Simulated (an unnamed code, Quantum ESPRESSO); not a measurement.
# Conductance against width: vacuum gaps between two Cu(100) faces, part 3 of 4

Wanted: T at the Fermi level along a series, and its decay constant, for vacuum gaps between two Cu(100) faces.

Quantum ESPRESSO 7.5; plane-wave DFT, PBE, PseudoDojo norm-conserving pseudopotentials; cross-check by the unnamed code with PAW datasets.

So far. Step 2 (Ground state, 4.5 Å): The run needed 11 iterations to bring the estimated error under 1e-07 Ry; the largest force on any atom, held or free, is 0.27 eV/Å.

In doubt: a PseudoDojo file used here is known to give poor structures and forces (steps 5, 6), which bears on pressures, cells, forces and phonons.

## Step 4: The same in the unnamed code, 4.5 Å

A second code with its own PAW datasets, on the same atoms.

Level of this step: plane-wave DFT, PBE, unnamed-code PAW (unnamed code).

input.yaml

```yaml
crystal:
  lattice:
    - [2.5738686835, 0.0, 0.0]
    - [0.0, 2.5738686835, 0.0]
    - [0.0, 0.0, 24.52]
  atoms:
    - { symbol: Cu, position: [0.0, 0.0, 0.0] }
    - { symbol: Cu, position: [0.5, 0.5, 0.0742251223] }
    - { symbol: Cu, position: [0.0, 0.0, 0.1484502447] }
    - { symbol: Cu, position: [0.5, 0.5, 0.222675367] }
    - { symbol: Cu, position: [0.0, 0.0, 0.2969004894] }
    - { symbol: Cu, position: [0.5, 0.5, 0.3711256117] }
    - { symbol: Cu, position: [0.0, 0.0, 0.5546492659] }
    - { symbol: Cu, position: [0.5, 0.5, 0.6288743883] }
    - { symbol: Cu, position: [0.0, 0.0, 0.7030995106] }
    - { symbol: Cu, position: [0.5, 0.5, 0.777324633] }
    - { symbol: Cu, position: [0.0, 0.0, 0.8515497553] }
    - { symbol: Cu, position: [0.5, 0.5, 0.9257748777] }
kpoints:
  mp_grid: { grid: [9, 9, 1] }
hamiltonian:
  xc: pbe
scf:
  occupations: { method: fermi_dirac, width: 0.1 }
  convergence: { dr2_threshold: 1.0e-08 }
output:
  transmission: { leads: [[0, 2]], e_range: [-0.4, 0.4], de: 0.4, kmesh: [8, 8] }
  write_potential: true
  write_density: true
  volumetric_format: npy
  elf: true
```

Launch:

```console
dft run input.yaml --threads 8 --pin off --max-ram 16384MiB --backend cpu --events-out ev --progress --plain --runs-dir out
```

Numbers of over 12 decimals in the logs are rounded to 6 here.

The program printed:

```text
Engine: dft, aarch64-unknown-linux-gnu
Pseudopotentials: kind: paw
Pseudopotential: Cu, paw, valence charge 19, recommended cutoff 420 eV (normal), Cu.paw
Functional definition: PBE
  parameter kappa = 0.804
  parameter beta = 0.066725
  exchange = pbe_x(kappa = kappa, mu = beta*pi^2/3)
  correlation = pbe_c(beta = beta)
Crystal: 12 atoms, lattice volume = 162.440 Å³
Basis set: ecut = 420 eV, 3205 PW (Γ)
Bands: 137, of which v1, the nominal top of the filled ones, is band 114 counted from 1 (113 counted from 0)
Symmetry: 16 space group operations
Space group: P4/nmm (ITA 129), of the structure as read, at distance tolerance 5.5e-5 Å
k-points: 15 of 81
Non-local potential: Cu, projectors of the file, l = 0: 3, l = 1: 2, l = 2: 3, l = 3: 1
PAW form: soft (Blöchl's): semilocal exchange-correlation on the pseudo side does not see the compensation charge
PAW one-centre angular grid: Cu, 590 points (default); XC on 64 Gauss nodes
Initial density: superposition of atomic densities (neutral atoms: chi_scale 0, normalization atom), corrected by the library's trained network
Initial wavefunctions: pseudopotential atomic-orbital guess
Functional: x = pbe(κ = 0.804, μ = 0.219515), c = pbe(β = 0.066725)
SCF iter   1: F=—  HF=-79500.992884 eV  |F-HF|=—  |Δ(HF+E_count)|=         —  Δρ=3.16e-3  dr2=4.01e-1  ethr=1.77e-3  ⟨swp⟩=4.9  Hψ=6691  notcnv=0  defer=113
preconditioner: auto → LDOS  [metal: Δε(μ)=0.114 eV  Ē_g=9.591 eV  σ=0.100 eV  W_gap=0.27  n_scr=74 (ndim 8)  ℏωp=33.5 eV  f_vac=0.096  D(μ)=3.40/eV (n_scr^D=14)  β→1.0]
SCF iter   2: F=—  HF=-79500.985053 eV  |F-HF|=—  |Δ(HF+E_count)|=   7.83e-3  Δρ=2.44e-3  dr2=8.20e-3  ethr=1.76e-4  ⟨swp⟩=1.3  Hψ=2381  notcnv=0  defer=131
SCF iter   3: F=—  HF=-79500.985957 eV  |F-HF|=—  |Δ(HF+E_count)|=   9.04e-4  Δρ=3.34e-3  dr2=1.12e-2  ethr=3.60e-6  ⟨swp⟩=2.2  Hψ=3501  notcnv=0  defer=131
SCF iter   4: F=—  HF=-79500.984168 eV  |F-HF|=—  |Δ(HF+E_count)|=   1.79e-3  Δρ=1.03e-3  dr2=1.26e-3  ethr=3.60e-6  ⟨swp⟩=2.0  Hψ=3487  notcnv=0  defer=131
SCF iter   5: F=—  HF=-79500.983918 eV  |F-HF|=—  |Δ(HF+E_count)|=   2.50e-4  Δρ=2.49e-4  dr2=7.39e-5  ethr=5.51e-7  ⟨swp⟩=2.0  Hψ=2850  notcnv=0  defer=131
SCF iter   6: F=—  HF=-79500.983888 eV  |F-HF|=—  |Δ(HF+E_count)|=   2.99e-5  Δρ=6.81e-5  dr2=5.80e-6  ethr=3.24e-8  ⟨swp⟩=2.1  Hψ=2976  notcnv=0  defer=131
SCF iter   7: F=—  HF=-79500.983882 eV  |F-HF|=—  |Δ(HF+E_count)|=   6.36e-6  Δρ=1.98e-5  dr2=6.95e-7  ethr=2.54e-9  ⟨swp⟩=2.1  Hψ=2943  notcnv=0  defer=131
SCF iter   8: F=—  HF=-79500.983882 eV  |F-HF|=—  |Δ(HF+E_count)|=   1.63e-7  Δρ=1.73e-5  dr2=3.73e-7  ethr=3.05e-10  ⟨swp⟩=2.1  Hψ=3022  notcnv=0  defer=131
SCF iter   9: F=—  HF=-79500.983882 eV  |F-HF|=—  |Δ(HF+E_count)|=   2.78e-8  Δρ=5.66e-6  dr2=4.91e-8  ethr=1.64e-10  ⟨swp⟩=2.0  Hψ=2837  notcnv=0  defer=131
SCF iter  10: F=—  HF=-79500.983882 eV  |F-HF|=—  |Δ(HF+E_count)|=   8.40e-9  Δρ=2.80e-6  dr2=1.13e-8  ethr=4.39e-12  ⟨swp⟩=9.2  Hψ=7929  notcnv=0
SCF iter  11: F=-79500.983882 eV  HF=-79500.983882 eV  |F-HF|=8.40e-9  |Δ(HF+E_count)|=   2.21e-9  Δρ=2.37e-6  dr2=9.78e-9  ethr=4.39e-12  ⟨swp⟩=2.7  Hψ=4233  notcnv=0
SCF 1 converged in 11 iterations: F = -79500.983882 eV  dr2 = 9.78e-9
  greatest PAW one-centre occupation: 1.000 electrons in one spin orbital (limit 2), on the Cu atom at site 6 (counted from 0), in its partial waves of l = 0
transmission: 56 of 465 steps passed
transmission: 104 of 465 steps passed
[...]
transmission: 465 of 465 steps passed
SCF converged after 11 iterations
Free energy (F): -79500.983882 eV
Harris-Foulkes:  -79500.983882 eV  (|F-HF|=8.40e-9)
Internal energy: -79500.871734 eV  (E = F + TS)
E sigma→0 (E₀):  -79500.927808 eV
Entropy (-TS):   -0.112148 eV (-9.346 meV/atom)
Fermi energy:    14.099666 eV
--- Per-component energies (eV) ---
  E_band       = -4896.751570
  E_kinetic    = 3594.692706
  E_local      = -85353.756919  (includes V_loc(G=0)·N_el)
  E_nonlocal   = 4688.408552
  E_hartree    = 39497.491185
  E_xc         = -1069.532755
  E_vxc        = -1379.771906  (∫ρ·V_xc dr)
  E_paw        = -19964.835688  (= ΣΔE_a)
  E_vpaw       = -5441.328338  (= ΣTr[D̂ρ^β])
  E_aug_tail   = 0.003119  (compensation charges beyond the density's cutoff)
  E_ewald      = -20893.341933
  E_smearing   = -0.112148  (= −TS)
  E_closure    = 0.000000  (closes the sum)
  Σ components = -79500.983882   (vs F -79500.983882, Δ=0.00e0)
--- Band table (eV; the first three rows and the last of 15) ---
  k-point 0: bands = [... 110 lower, 12.5213, 12.6376, 12.6376, 12.6526, 12.6526, 12.6875, 12.6876, 13.3782, ... 19 higher]
  k-point 1: bands = [... 110 lower, 12.5520, 12.5962, 12.5970, 12.6235, 12.6782, 12.6788, 12.9310, 14.0059, ... 19 higher]
  k-point 2: bands = [... 110 lower, 12.5413, 12.5426, 12.5465, 12.6530, 12.6537, 13.2278, 13.7837, 15.0642, ... 19 higher]
  k-point 14: bands = [... 110 lower, 15.9326, 16.0638, 16.5188, 16.6678, 17.1536, 17.4193, 17.9575, 18.3196, ... 19 higher]
--- Transmission ---
  basis      : 61 plane waves across, 31 finite elements along
  points     : 15, standing for a mesh of 8 x 8
  energies   : 3 from -0.400000 to 0.400000 eV about the Fermi level, 0.400000 eV apart; the leads are filled to 0.000000 eV, and channels, transmission and decay are at 0.000000 eV
  crystal 0  : Cu2, at the sites [0, 2], period 3.6400 Å, over 21.84 Å; its Hamiltonian steps by up to 14.6 meV
    offset         : up to 0.0000 Å between an atom of the period and one for which it stands
    channels       : 8.906250e-1 a spin
    conductance    : none, the energies end too early or step too widely for 300 K: set another output.transmission.e_range or a lower de, or, where they end at an eighth of basis.ecutwfc, a higher one
    slowest decay  : 0.1973 /Å at (0.5000, 0.2500)
  junction   : crystal 0 to crystal 0, -0.21 to 20.67 Å
    transmission   : 9.932427e-2 a spin
    conductance    : none, the energies end too early or step too widely for 300 K: set another output.transmission.e_range or a lower de, or, where they end at an eighth of basis.ecutwfc, a higher one
```

It took 6.4 s on 8 threads of Arm Neoverse V1, shared host; peak memory 1.1 GiB; 45 s of CPU time.

This step gave:

* free energy: -79500.9839 eV
* energy at zero smearing: -79500.9278 eV
* smearing term TS: 0.1121 eV
* Fermi energy: 14.10 eV
* symmetry operations: 16
* transmission at the Fermi level, one spin: 0.09932
* step of the lead's Hamiltonian over a period: 14.6 meV

Per spin; mean over the k mesh across the current. Table of transmission, zone mean by energy, zero at the Fermi level:

```
energy (eV)  transmission, zone mean
     -0.400                   0.0784
      0.000                   0.0993
      0.400                    0.127
```

Per spin; mean over the k mesh across the current. Table of open channels, zone mean by energy, zero at the Fermi level:

```
energy (eV)  open channels, zone mean
     -0.400                     0.828
      0.000                     0.891
      0.400                     0.891
```

Valence density in the ca plane at fractional y = 0.000, with atoms of Cu within 0.2 Å of it. It is the smooth field of the valence electrons, not physical close to the nuclei.

Ten steps, logarithmic in the rise over the least value, from '0' (0 e/Å³) to '9' (52 e/Å³), each cell a mean:
```
31000025884100000000000047862000013786200001
20000013542000000000000024531000002453100000
00000001111000000000000001110000000111000000
00000000000000000000000000000000000000000000
00000000110000000000000001100000000110000000
10000012331000000000000013321000001332100000
31000015773100000000000036751000013675100000
41000026994100000000000148962000014897200001
```
Columns run along c (16.0 Å, from fractional 0.17 to 0.83 of the cell), rows up along a (2.6 Å). Atoms in or near the plane, at fractional coordinates: Cu at (0.30, 0.00), Cu at (0.55, 0.00), Cu at (0.70, 0.00).

Electrostatic potential energy in the ca plane at fractional y = 0.000, with atoms of Cu within 0.2 Å of it. With pseudopotentials it is smooth inside the atoms' cores, unlike the true potential.

Ten even steps from '0' (-40 eV) to '9' (19 eV), each cell a mean:
```
48999961003899999999999840016999984001699998
68999985236999999999999963248999996324899999
89999998778999999999999987789999998778999999
99999999999999999999999999999999999999999999
99999998889999999999999998889999999888999999
79999986447999999999999975468999997546899999
48999972004899999999999841027999985102799998
38999961002899999999999830016999983000599998
```
Columns run along c (16.0 Å, from fractional 0.17 to 0.83 of the cell; values clipped at the 3rd and 97th percentile), rows up along a (2.6 Å). Atoms in or near the plane, at fractional coordinates: Cu at (0.30, 0.00), Cu at (0.55, 0.00), Cu at (0.70, 0.00).

The unnamed code finds T = 0.0993 against pwcond's 0.0995.

## Step 5: Self-consistent run, 5.5 Å

Level of this step: plane-wave DFT, PBE, PseudoDojo norm-conserving pseudopotentials (Quantum ESPRESSO 7.5).

j1.scf.in

```
&control
  prefix = 'j1.scf'
  outdir = './out'
  pseudo_dir = './pseudo'
  calculation = 'scf'
  tprnfor = .true.
/
&system
  ibrav = 0
  nat = 12
  ntyp = 1
  ecutwfc = 84
  ecutrho = 336
  occupations = 'smearing'
  smearing = 'mv'
  degauss = 0.01
/
&electrons
  conv_thr = 1e-07
  mixing_beta = 0.25
  electron_maxstep = 120
  mixing_mode = 'local-TF'
/
ATOMIC_SPECIES
  Cu  63.5460  Cu.dojo-sr-pbe-0.4.1-standard.upf
CELL_PARAMETERS angstrom
  2.57386868351903 0.00000000000000 0.00000000000000
  0.00000000000000 2.57386868351903 0.00000000000000
  0.00000000000000 0.00000000000000 25.52000000000000
ATOMIC_POSITIONS crystal
  Cu  0.000000000000 0.000000000000 0.000000000000
  Cu  0.500000000000 0.500000000000 0.071316614420
  Cu  0.000000000000 0.000000000000 0.142633228840
  Cu  0.500000000000 0.500000000000 0.213949843260
  Cu  0.000000000000 0.000000000000 0.285266457680
  Cu  0.500000000000 0.500000000000 0.356583072100
  Cu  0.000000000000 0.000000000000 0.572100313480
  Cu  0.500000000000 0.500000000000 0.643416927900
  Cu  0.000000000000 0.000000000000 0.714733542320
  Cu  0.500000000000 0.500000000000 0.786050156740
  Cu  0.000000000000 0.000000000000 0.857366771160
  Cu  0.500000000000 0.500000000000 0.928683385580
K_POINTS automatic
  9 9 1 0 0 0
```

Launch:

```console
OMP_NUM_THREADS=1 mpirun -n 8 pw.x -nk 4 -in j1.scf.in > j1.scf.out
```

The program printed:

```text
[banner, memory and clock lines left out]
Program PWSCF v.7.5 starts
[...]
Message from routine setup:
[...]
number of electrons       =       228.00
     number of Kohn-Sham states=          137
     kinetic-energy cutoff     =      84.0000  Ry
     charge density cutoff     =     336.0000  Ry
[...]
number of k points=    15  Marzari-Vanderbilt smearing, width (Ry)=  0.0100
[...]
Dense  grid:   118489 G-vectors     FFT dimensions: (  30,  30, 288)
[...]
Starting wfcs are  120 randomized atomic wfcs +   17 random wfcs
[...]
estimated scf accuracy    <       2.91007545 Ry
[...]
estimated scf accuracy    <       1.09929358 Ry
[...]
estimated scf accuracy    <       0.07770403 Ry
[...]
estimated scf accuracy    <       0.02742587 Ry
[...]
estimated scf accuracy    <       0.00091105 Ry
[...]
estimated scf accuracy    <       0.00068583 Ry
[...]
estimated scf accuracy    <       0.00008576 Ry
[...]
estimated scf accuracy    <       0.00001564 Ry
[...]
estimated scf accuracy    <       0.00001035 Ry
[...]
estimated scf accuracy    <       0.00000101 Ry
[...]
estimated scf accuracy    <       0.00000018 Ry
[...]
the Fermi energy is    13.9348 ev
!    total energy              =   -4550.50366606 Ry
     estimated scf accuracy    <       0.00000002 Ry
     smearing contrib. (-TS)   =      -0.00041934 Ry
     internal energy E=F+TS    =   -4550.50324671 Ry
[...]
one-electron contribution =   -7239.33870216 Ry
     hartree contribution      =    3727.27028082 Ry
     xc contribution           =    -559.60373129 Ry
     ewald contribution        =    -478.83109408 Ry
     convergence has been achieved in  12 iterations
[...]
Total force =     0.020450     Total SCF correction =     0.001225
[...]
```

Read from the output:

| Quantity | Value |
| --- | --- |
| free energy | -61912.7564 eV |
| Fermi energy | 13.93 eV |

## Step 6: Transmission with pwcond.x, 5.5 Å

j1.cond.in

```
&inputcond
  outdir = './out'
  prefixt = 'j1.scf'
  tran_file = 'j1.cond.dat'
  bdl = 2.8284271247
  bds = 9.9150357450
  ikind = 1
  ewind = 4.0
  epsproj = 1e-05
  nz1 = 7
  energy0 = 0.4
  denergy = -0.4
/
15
  0.00000000 0.00000000 0.01562500
  0.00000000 0.12500000 0.06250000
  0.00000000 0.25000000 0.06250000
  0.00000000 0.37500000 0.06250000
  0.00000000 0.50000000 0.03125000
  0.12500000 0.12500000 0.06250000
  0.12500000 0.25000000 0.12500000
  0.12500000 0.37500000 0.12500000
  0.12500000 0.50000000 0.06250000
  0.25000000 0.25000000 0.06250000
  0.25000000 0.37500000 0.12500000
  0.25000000 0.50000000 0.06250000
  0.37500000 0.37500000 0.06250000
  0.37500000 0.50000000 0.06250000
  0.50000000 0.50000000 0.01562500
3
```

Launch:

```console
OMP_NUM_THREADS=1 mpirun -n 8 pwcond.x -in j1.cond.in > j1.cond.out
```

The program printed:

```text
[banner, memory and clock lines left out]
Program PWCOND v.7.5 starts
[citation notice left out]

[...]
./out/j1.scf.save/

     IMPORTANT: XC functional enforced from input :
     Exchange-correlation= PBE
                           (   1   4   3   4   0   0   0)
     Any further DFT definition will be discarded
     Please, verify this is what you really want

     Reading collected, re-writing distributed wavefunctions

===== INPUT FILE containing all the regions =====

     GEOMETRY:

     lattice parameter (alat)  =       4.8639  a.u.
[...]
Nchannels of the left tip =            0
 Right moving states:
   k1(2pi/a)   k2(2pi/a)   E-Ef (eV)
 Left moving states:
   k1(2pi/a)   k2(2pi/a)   E-Ef (eV)

 to transmit
          E-Ef(ev), T =    0.0000000   0.0000000
---  E-Ef =   -0.4000000  k =    0.5000000   0.5000000
---  ie =          3  ik =         15
 Nchannels of the left tip =            0
 Right moving states:
   k1(2pi/a)   k2(2pi/a)   E-Ef (eV)
 Left moving states:
   k1(2pi/a)   k2(2pi/a)   E-Ef (eV)

 to transmit
          E-Ef(ev), T =   -0.4000000   0.0000000
   T_tot     0.40000      0.55948E-01
   T_tot     0.00000      0.35849E-01
   T_tot    -0.40000      0.24699E-01

[...]
```

This step gave:

```
transmission at the Fermi level, one spin : 0.01792
conductance                               : 0.01792 G₀
```

Per spin; mean over the k mesh across the current. Transmission, zone mean against energy, zero at the Fermi level:

```
energy (eV)  transmission, zone mean
     -0.400                   0.0123
      0.000                   0.0179
      0.400                   0.0280
```

T goes from 0.0995 to 0.0179, a factor of 5.6.

## Step 7: Cross-check with the unnamed code, 5.5 Å

Level of this step: plane-wave DFT, PBE, unnamed-code PAW (unnamed code).

input.yaml

```yaml
crystal:
  lattice:
    - [2.5738686835, 0.0, 0.0]
    - [0.0, 2.5738686835, 0.0]
    - [0.0, 0.0, 25.52]
  atoms:
    - { symbol: Cu, position: [0.0, 0.0, 0.0] }
    - { symbol: Cu, position: [0.5, 0.5, 0.0713166144] }
    - { symbol: Cu, position: [0.0, 0.0, 0.1426332288] }
    - { symbol: Cu, position: [0.5, 0.5, 0.2139498433] }
    - { symbol: Cu, position: [0.0, 0.0, 0.2852664577] }
    - { symbol: Cu, position: [0.5, 0.5, 0.3565830721] }
    - { symbol: Cu, position: [0.0, 0.0, 0.5721003135] }
    - { symbol: Cu, position: [0.5, 0.5, 0.6434169279] }
    - { symbol: Cu, position: [0.0, 0.0, 0.7147335423] }
    - { symbol: Cu, position: [0.5, 0.5, 0.7860501567] }
    - { symbol: Cu, position: [0.0, 0.0, 0.8573667712] }
    - { symbol: Cu, position: [0.5, 0.5, 0.9286833856] }
kpoints:
  mp_grid: { grid: [9, 9, 1] }
hamiltonian:
  xc: pbe
scf:
  occupations: { method: fermi_dirac, width: 0.1 }
  convergence: { dr2_threshold: 1.0e-08 }
output:
  transmission: { leads: [[0, 2]], e_range: [-0.4, 0.4], de: 0.4, kmesh: [8, 8] }
  write_potential: true
  write_density: true
  volumetric_format: npy
```

Launch:

```console
dft run input.yaml --threads 8 --pin off --max-ram 16384MiB --backend cpu --events-out ev --progress --plain --runs-dir out
```

The program printed:

```text
[...]
Crystal: 12 atoms, lattice volume = 169.065 Å³
Basis set: ecut = 420 eV, 3345 PW (Γ)
Bands: 137, of which v1, the nominal top of the filled ones, is band 114 counted from 1 (113 counted from 0)
Symmetry: 16 space group operations
[...]
k-points: 15 of 81
[...]
k-point 14: bands = [... 110 lower, 15.2173, 15.3442, 15.7943, 15.9354, 16.4377, 16.7131, 17.2251, 17.5758, ... 19 higher]
--- Transmission ---
  basis      : 61 plane waves across, 32 finite elements along
  points     : 15, standing for a mesh of 8 x 8
[...]
channels       : 8.906250e-1 a spin
[...]
slowest decay  : 0.1990 /Å at (0.5000, 0.2500)
  junction   : crystal 0 to crystal 0, -0.21 to 21.67 Å
    transmission   : 1.766351e-2 a spin
[...]
[key lines of the parts left out:]
SCF converged after 10 iterations
Free energy (F): -79500.957947 eV
Fermi energy:    13.376545 eV
```

Elapsed: 6.7 s, on 8 threads; peak memory 1.2 GiB; 45 s of CPU time.

This step gave:

* free energy: -79500.9579 eV
* energy at zero smearing: -79500.9034 eV
* smearing term TS: 0.1091 eV
* Fermi energy: 13.38 eV
* transmission at the Fermi level, one spin: 0.01766
* step of the lead's Hamiltonian over a period: 13.5 meV

Per spin; mean over the k mesh across the current. Transmission, zone mean against energy, zero at the Fermi level:

```
energy (eV)  transmission, zone mean
     -0.400                   0.0118
      0.000                   0.0177
      0.400                   0.0275
```

The unnamed code finds T = 0.0177 against pwcond's 0.0179.

(Continued in part 4 of 4.)

[Logs are printed without paths, hosts, clocks, repeated set-up lines and the standing remarks that a program may print on its own settings, such as how far it seeks lower states.]

[Hosts, paths, dates, database ids (printed as entryN), source tags and the programs' standing remarks are cut or masked in the printed files.]

[Maps of the electrostatic potential energy from the unnamed code leave out the sawtooth potential of an applied field or a dipole correction, so their vacuum need not be flat; planar profiles and work functions include it.]
